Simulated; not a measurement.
# HfS2 on SnS2: bands of a van der Waals stack, part 3 of 4

On which sheet do the band edges of HfS2 on SnS2 lie?

DFT, PBE, plane-wave PAW, default files, scalar-relativistic (the session's first sound run).

So far, gap on the k-mesh (eV): step 2 (relaxing the atoms) 1.26.

## (3) Effective bands (continued)

Window up to 5.3 eV. Shell moments, by row:

```csv
element,shell,occupied states an atom,centre of occupied part (eV),rms width of occupied part (eV),centre up to the window's top (eV),rms width up to the window's top (eV)
S,3s,1.759,-10.86,2.657,-10.21,4.028
S,3p,4.538,-2.304,1.853,-1.614,2.533
Hf,6s,0.5897,-7.814,4.313,-5.417,6.013
Hf,6p*,0.3769,-3.33,3.123,1.393,4.092
Hf,5d,2.645,-4.079,3.389,0.8137,4.118
Hf,4f,14,-11.84,0.3097,-11.84,0.3441
Sn,5s,1.223,-7.8,2.953,-4.095,5.378
Sn,5p,1.975,-5.891,4.29,-2.079,6.147
Sn,4d,9.998,-20.98,1.128,-20.98,1.152
```

The spectra weight each projected shell by its atomic cross section (Dirac–Hartree–Slater) and angular factor, for linear light with the analyser at 10° from the polarisation. Broadening, on top of any smearing of the DOS itself: a Gaussian of 0.2 eV and a Lorentzian of 0.1 eV plus 0.08 times the binding energy (full widths), Fermi edge at 77 K. Each atom is damped by exp[−depth/(λ cos θ)], θ = 75° from the normal, λ from the universal curve. Curves are cut 10 eV under the photon energy, above any shell that the free atom's threshold puts out of reach, or at the lower edge of the window: 10.3 eV at 21.2 eV, 23 eV at 150 eV, 23 eV at 1486.7 eV, 23 eV at 2984.3 eV and 23 eV at 8047.8 eV. A star in tables and legends marks shells that hold the states left over by the projection (0.5 % of the filled ones), a stand-in for orbitals that the files don't project on. Dipole terms alone, which is rough above 3 keV; no background, satellites or final-state effects.

Share of each shell in the spectrum's area (%), by photon energy:

```csv
shell,21.2 eV,150 eV,1486.7 eV,2984.3 eV,8047.8 eV
S 3s,0.0,7.7,5.3,10.8,28.1
S 3p,70.0,18.9,2.6,2.4,2.0
Hf 6s,0.0,0.1,0.1,0.4,1.9
Hf 5d,29.0,0.3,2.3,4.7,7.7
Hf 4f,0.0,72.9,78.8,62.7,31.1
Sn 5s,0.0,0.0,0.3,1.0,6.0
Sn 5p,0.5,0.0,0.2,0.8,2.6
Sn 4d,0.0,0.0,10.3,17.1,20.3
```

Cross sections used, in Mb an electron:

```csv
shell,21.2 eV,150 eV,1486.7 eV,2984.3 eV,8047.8 eV
S 3s,-,0.067,9.8e-4,2.0e-4,1.5e-5
S 3p,1.1,0.071,2.5e-4,2.7e-5,8.4e-7
Hf 6s,0.019,0.0051,2.0e-4,6.3e-5,1.0e-5
Hf 5d,4.4,0.0071,1.0e-3,2.1e-4,1.2e-5
Hf 4f,-,0.50,0.0073,6.3e-4,1.2e-5
Sn 5s,0.0091,0.020,6.1e-4,1.7e-4,2.4e-5
Sn 5p,0.64,0.0077,3.7e-4,8.9e-5,7.9e-6
Sn 4d,-,0.036,0.0037,4.9e-4,1.7e-5
```

Regions along c: top from 11.5 to 22.6 Å, bottom from 0.3 to 11.5 Å.

States with weight above 0.08 nearest the zero at K of the zone, within the window kept, -5.4 to 3.7 eV (levels that the program groups as degenerate share a row):

```csv
E (eV),"weight, total","weight, top","weight, bottom"
-3.53,1.00,0.09,0.91
-3.36,1.00,0.89,0.11
-3.33,1.00,0.93,0.07
-1.82,1.00,0.94,0.06
-1.77,1.00,0.99,0.01
-1.75,1.00,0.96,0.04
-0.99,1.00,0.05,0.95
-0.96,1.00,0.04,0.96
2.36,1.00,0.04,0.96
2.77,1.00,0.99,0.01
```

States with weight above 0.08 nearest the zero at Γ of the zone, within the window kept, -5.4 to 3.7 eV (levels that the program groups as degenerate share a row):

```csv
E (eV),"weight, total","weight, top","weight, bottom"
-2.62,2.00,2.00,0.00
-1.43,1.00,0.34,0.66
-0.80,2.00,0.01,1.99
-0.45,1.00,0.66,0.34
-0.42,2.00,0.02,1.98
0.00,2.00,1.98,0.02
2.09,2.00,2.00,0.00
2.22,1.00,0.10,0.90
2.93,1.00,0.92,0.08
3.56,1.00,0.02,0.98
```

States with weight above 0.08 nearest the zero at M of the zone, within the window kept, -5.4 to 3.7 eV (levels that the program groups as degenerate share a row):

```csv
E (eV),"weight, total","weight, top","weight, bottom"
-2.56,1.00,0.06,0.94
-2.37,1.00,0.94,0.06
-2.36,1.00,0.28,0.72
-2.20,1.00,0.79,0.21
-1.37,1.00,0.76,0.24
-1.07,1.00,0.97,0.03
-0.68,1.00,0.25,0.75
-0.58,1.00,0.03,0.97
1.26,1.00,0.02,0.98
1.35,1.00,0.98,0.02
```

The largest force component on a free atom is 0.109 eV/Å. The relaxation held a dispersion term that this run leaves out, so the two needn't agree; the term doesn't enter the levels.

## (4) Unfolding onto the lower sheet

The two sheets share one cell, so nothing needs unfolding; each state is weighed by the sheet it lies on.

Contents of input.yaml:

```yaml
crystal:
  lattice:
    - [3.65775553, 0.0, 0.0]
    - [-1.828877765, 3.1677092098, 0.0]
    - [0.0, 0.0, 22.9308705265]
  atoms:
    - { symbol: S, position: [0.6666666667, 0.3333333333, 0.6910497011] }
    - { symbol: Hf, position: [0.0, 0.0, 0.6283899623] }
    - { symbol: S, position: [0.3333333333, 0.6666666667, 0.5658096249] }
    - { symbol: S, position: [0.6666666667, 0.3333333333, 0.4375990759] }
    - { symbol: Sn, position: [0.3333333333, 0.6666666667, 0.3729836189] }
    - { symbol: S, position: [0.0, 0.0, 0.30831357] }
kpoints:
  mp_grid: { grid: [12, 12, 1] }
scf:
  occupations: { method: fermi_dirac, width: 0.02 }
  n_extra_bands: 9
hamiltonian:
  xc: pbe
  pseudopotentials: { kind: paw }
output:
  forces: true
  write_potential: true
  volumetric_format: []
  eigenstates:
    kpoints:
      - [0.33333333, 0.33333333, 0.0]
      - [0.31666667, 0.31666667, 0.0]
      - [0.3, 0.3, 0.0]
      - [0.28333333, 0.28333333, 0.0]
      - [0.26666667, 0.26666667, 0.0]
      - [0.25, 0.25, 0.0]
      # [... 40 more points ...]
      - [0.36666667, 0.26666667, 0.0]
      - [0.35, 0.3, 0.0]
    e_range: [-6.0, 4.0]
    unfold:
      supercell_matrix: [[1, 0, 0], [0, 1, 0], [0, 0, 1]]
      layers: { axis: 3, edges: [0.013048, 0.501705, 0.986315] }
efield:
  axis: 3
  dipole_correction: true
```

Run with:

```
> dft run input.yaml --threads 8 --pin off --max-ram 14336MiB --backend cpu --events-out ev --progress --plain --runs-dir out
```

Numbers of over 12 decimals in the logs are rounded to 6 here.

The program printed:

```text
[...]
Crystal: 6 atoms, lattice volume = 265.693 Å³
Basis set: ecut = 420 eV, 5165 PW (Γ), exchange–correlation on 50×50×320 points (8 copies of the dense FFT grid, shifted against one another)
Bands: 41, of which v1, the nominal top of the filled ones, is band 32 counted from 1 (31 counted from 0)
Symmetry: 6 space group operations
[...]
k-points: 19 of 144 (time reversal used)
[...]
SCF iter   1: F=—  HF=-25359.629373 eV  |F-HF|=—  |Δ(HF+E_count)|=         —  Δρ=1.19e-3  dr2=1.53e-2  ethr=1.77e-3  p=0.009 e·Å  D=5.84e-3 V/Å  ΔV_dip=-0.13 eV  dr2_dipole=1.45e-3  V_vac-E_F(+/−)=5.69/5.83 eV  ⟨swp⟩=10.1  Hψ=3933  notcnv=0  defer=2
[...]
SCF iter   8: F=-25359.630260 eV  HF=-25359.630260 eV  |F-HF|=6.67e-8  |Δ(HF+E_count)|=   1.36e-7  Δρ=5.16e-6  dr2=8.88e-8  ethr=1.56e-10  p=0.000 e·Å  D=7.46e-5 V/Å  ΔV_dip=-0.00 eV  dr2_dipole=1.49e-8  V_vac-E_F(+/−)=5.82/5.82 eV  ⟨swp⟩=18.8  Hψ=6915  notcnv=0
SCF 1 converged in 8 iterations: F = -25359.630260 eV  dr2 = 8.88e-8
[...]
SCF converged after 8 iterations
Free energy (F): -25359.630260 eV
[...]
Internal energy: -25359.630260 eV  (E = F + TS)
E sigma→0 (E₀):  -25359.630260 eV
Fermi energy:    1.401371 eV
Dipole field:    D = 0.000217 V/Å  (p = 0.000319 e·Å, saw-weighted, corrected)
Work function:   Φ+ = 5.8182 eV   Φ− = 5.8231 eV
[...]
--- Forces (eV/Å), atoms counted from 1 ---
  atom   1  S      0.00000000    -0.00000000     0.08441200
  atom   2  Hf     0.00000000     0.00000000     0.05682356
  atom   3  S     -0.00000000     0.00000000     0.02114698
  atom   4  S      0.00000000    -0.00000000     0.00414067
  atom   5  Sn    -0.00000000     0.00000000    -0.05720621
  atom   6  S     -0.00000000     0.00000000    -0.10936221
  max |Σ_I F_I| component: 4.52e-5 eV/Å
--- Band table (eV; the first three rows and the last of 19) ---
  k-point 0: bands = [... 28 lower, 0.3537, 0.3537, 0.7745, 0.7745, 2.8644, 2.8644, 2.9950, 3.7045, ... 5 higher]
  k-point 1: bands = [... 28 lower, 0.2733, 0.4134, 0.4703, 0.5885, 2.8933, 3.1099, 3.2519, 3.8774, ... 5 higher]
  k-point 2: bands = [... 28 lower, -0.3117, 0.1922, 0.4514, 0.5646, 2.7562, 3.4278, 3.6198, 4.2012, ... 5 higher]
  k-point 18: bands = [... 28 lower, -0.9998, -0.9713, -0.2132, -0.1902, 3.1384, 3.5482, 4.4400, 4.4550, ... 5 higher]
```

It took 8.9 s on 8 threads of Arm Neoverse V2, shared host; peak memory 0.97 GiB; 67 s of CPU time.

A(k,E), total over k along the path and E. Zero: valence-band maximum.

Ten even steps from '_' (0.12 eV⁻¹) to '@' (5.28 eV⁻¹), each cell a mean:
```
----::..________::::..::::::..::::----::..__________..::----
....::--::::......::::::::::--::--::..__________________....
--------==++++++++==--::::::--++==::__________________::----
::::::::--------==++********++--::::::______________::==--::
__________________....--==--::::::::::--::..____..----..____
________________________..________....--====----==::________
________________________________________....::::..__________
____________________________________________________________
__________________....::--::......__________________________
__________....::--==++%%%%%%**++==--::............__________
....::::--==----++##@@@@@@@@%%**++++++++++++======--::......
++==----======**%%##********##**==++++**++++++++==========++
--==++==--==++**==++**==--==**##**--::----======++++====----
##++------++==----==--......::--++++--::::::::::::--==++**##
--==++**##++==--====..........----++**##**********++++==----
....--++++====++**----======----++==++****########**++--....
::--++------++++------::::::------------------======--++==::
%%##++==++****++--::..______....--====--::::......--====**##
%%**++++++++--::::::::......::::::--==--....______....==**%%
==++++==--..________............____..--==::..____..::==++==
........________________________________::====--======::....
__________________________________________..::::::....______
```
Columns: k along the path (Å⁻¹) from 0 to 2.71; rows upwards: E (eV) from -5.07 to 3.64.

A(k,E), top over k along the path and E. Zero: valence-band maximum.

Ten even steps from '0' (0.07 eV⁻¹) to '9' (3.47 eV⁻¹), each cell a mean:
```
543210012310001244431100011345
223442111233333333100000000112
333445554322223421000000000233
011122345676666411000000002210
000000001124543333211000122000
000000000000100001233333310000
000000000000000000001111100000
000000000000000000000000000000
000000000012321100000000000000
000000123358786432100000000000
000012223564346543332111110000
011232234431112434555444311110
234321343311111321124555654332
974334333111110132111222245689
456775442111111124444555667654
113555444456665445655555545421
234323433444334433333334332442
864445654211111245543221223468
543454333332223333331000001245
123211000112221100123200012331
000000000000000000001332333100
000000000000000000000012110000
```
Columns: k along the path (Å⁻¹) from 0 to 2.71; rows upwards: E (eV) from -5.07 to 3.64.

A(k,E), bottom over k along the path and E. Zero: valence-band maximum.

Values in eV⁻¹, 12 rows by 16 columns, each cell a mean:
```
0.11 0.12 0.13 0.17 0.26 0.36 0.78 0.51 0.29 0.13 0.06 0.08 0.08 0.04 0.07 0.11
0.81 0.83 0.91 0.95 0.90 0.90 0.74 0.86 0.93 0.75 0.18 0.09 0.08 0.10 0.48 0.80
0.32 0.31 0.23 0.17 0.14 0.21 0.50 0.32 0.17 0.43 0.90 0.52 0.30 0.74 0.68 0.33
0.08 0.08 0.08 0.08 0.09 0.13 0.17 0.14 0.11 0.12 0.24 0.71 0.91 0.45 0.11 0.08
0.10 0.11 0.13 0.15 0.21 0.31 0.39 0.36 0.29 0.23 0.21 0.22 0.23 0.17 0.11 0.10
0.44 0.69 0.85 0.83 1.20 2.02 2.81 2.26 1.41 1.31 1.37 1.38 1.33 0.96 0.59 0.43
1.73 1.38 1.24 1.80 2.11 2.35 2.45 2.75 2.27 1.21 0.99 0.95 0.99 1.31 1.57 1.74
0.37 0.49 0.98 1.02 1.08 1.42 0.59 0.84 1.53 1.85 1.18 0.73 0.65 0.52 0.44 0.37
0.26 0.83 0.88 0.88 1.41 0.25 0.13 0.17 0.71 0.78 1.24 1.66 1.75 1.47 0.83 0.26
1.32 1.14 1.12 1.34 0.36 0.12 0.09 0.10 0.21 0.77 0.46 0.35 0.35 0.77 1.26 1.32
1.97 1.50 1.10 0.41 0.12 0.13 0.14 0.14 0.12 0.32 0.86 0.51 0.27 0.37 1.09 1.96
0.28 0.33 0.19 0.08 0.06 0.25 0.26 0.26 0.14 0.06 0.20 0.71 0.94 0.89 0.57 0.28
```
Columns: k along the path (Å⁻¹) from 0 to 2.71; rows upwards: E (eV) from -5.07 to 3.64.

Peaks of A(k,E) at the labelled points: for each region the eleven nearest the zero at most, each over 6 % of that point's highest, and the highest may be left out; weight and spread sum the levels within three half widths or 0.3 eV, so near peaks share levels. Peaks of the spectral function, the first 40 of 52 rows:

```csv
point,weight on,E (eV),A (1/eV),weight near the peak,rms spread of levels (eV)
K,total,-3.89,4.52,6,0.245
K,total,-3.45,5.171,6,0.245
K,total,-1.77,4.971,3,0.031
K,total,-0.97,3.52,2,0.011
K,total,2.39,2.014,2,0.205
K,total,2.77,2.08,2,0.205
K,total,3.67,3.308,2,0.008
K,top,-3.35,3.498,3.016,0.189
K,top,-1.77,4.57,2.89,0.031
K,top,2.79,1.753,1.034,0.078
K,top,3.67,3.192,1.955,0.008
K,bottom,-3.93,3.229,2.918,0.203
K,bottom,-3.57,2.358,2.984,0.211
K,bottom,-0.97,3.072,1.911,0.011
K,bottom,2.37,1.548,0.966,0.03
Γ,total,-3.95,1.746,1,0
Γ,total,-2.61,3.374,2,0
Γ,total,-1.41,2.255,1,0
Γ,total,-0.75,4.76,5,0.181
Γ,total,-0.43,6.169,7,0.303
Γ,total,-0.03,4.374,5,0.212
Γ,total,2.13,4.592,3,0.062
Γ,total,2.93,2.078,1,0
Γ,total,3.55,1.871,1,0
Γ,top,-3.93,1.565,0.927,0
Γ,top,-2.61,3.258,1.999,0
Γ,top,-1.43,0.756,0.34,0
Γ,top,-0.01,3.39,2.652,0.197
Γ,top,2.09,3.412,2.097,0.028
Γ,top,2.93,1.673,0.919,0
Γ,bottom,-1.41,1.503,0.66,0
Γ,bottom,-0.77,4.138,4.319,0.187
Γ,bottom,-0.45,4.474,4.341,0.191
Γ,bottom,2.23,1.518,0.903,0.004
Γ,bottom,3.55,1.618,0.979,0
M,total,-4.67,2.999,2,0.062
M,total,-2.99,2.36,2,0.228
M,total,-2.37,5.242,4,0.129
M,total,-1.33,2.661,2,0.15
M,total,-1.07,2.851,4,0.315
```

From the valence-band maximum. The planar mean, electrostatic potential by z:

z (Å), planar mean, electrostatic potential (eV) and a bar from the least value:
```
      0.0       6.45 ##############################
      0.5       6.45 ##############################
      1.0       6.45 ##############################
      1.5       6.45 ##############################
      2.0       6.45 ##############################
      2.5       6.45 ##############################
      3.0       6.45 ##############################
      3.5       6.45 ##############################
      4.0       6.45 ##############################
      4.5       6.43 ##############################
      5.0       6.39 ##############################
      5.5       6.15 #############################
      6.0       5.03 ###########################
      6.5       0.05 ##################
      7.0      -4.33 ##########
      7.5      -5.05 ########
      8.0      -4.02 ##########
      8.5      -1.24 ################
      9.0      -3.49 ###########
      9.5      -4.98 #########
     10.0      -4.71 #########
     10.5      -1.40 ###############
     11.0       4.36 ##########################
     11.5       5.64 ############################
     12.0       4.46 ##########################
     12.5      -1.22 ################
     13.0      -4.85 #########
     13.5      -5.89 #######
     14.0      -8.24 ##
     14.5      -9.55 
     15.0      -6.92 #####
     15.5      -5.70 #######
     16.0      -3.97 ##########
     16.5       1.30 ####################
     17.0       5.38 ############################
     17.5       6.23 ##############################
     18.0       6.40 ##############################
     18.5       6.44 ##############################
     19.0       6.44 ##############################
     19.5       6.45 ##############################
     20.0       6.45 ##############################
     20.5       6.45 ##############################
     21.0       6.45 ##############################
     21.5       6.45 ##############################
     22.0       6.45 ##############################
     22.5       6.45 ##############################
```

Regions along c: top from 11.5 to 22.6 Å, bottom from 0.3 to 11.5 Å.

States with weight above 0.08 nearest the zero at K of the zone, within the window kept, -5.4 to 3.7 eV (levels that the program groups as degenerate share a row):

(Unchanged from step 3.)

States with weight above 0.08 nearest the zero at Γ of the zone, within the window kept, -5.4 to 3.7 eV (levels that the program groups as degenerate share a row):

(Unchanged from step 3.)

States with weight above 0.08 nearest the zero at M of the zone, within the window kept, -5.4 to 3.7 eV (levels that the program groups as degenerate share a row):

(Unchanged from step 3.)

The largest force component on a free atom is 0.109 eV/Å. The relaxation held a dispersion term that this run leaves out, so the two needn't agree; the term doesn't enter the levels.

(Continued in part 4 of 4.)

[Logs are printed without paths, hosts, clocks, repeated set-up lines and the standing remarks that a program may print on its own settings, such as how far it seeks lower states.]

[Hosts, paths, dates, database ids (printed as entryN), source tags and the programs' standing remarks are cut or masked in the printed files.]

[Maps of the electrostatic potential energy from the program leave out the sawtooth potential of an applied field or a dipole correction, so their vacuum need not be flat; work functions include it.]
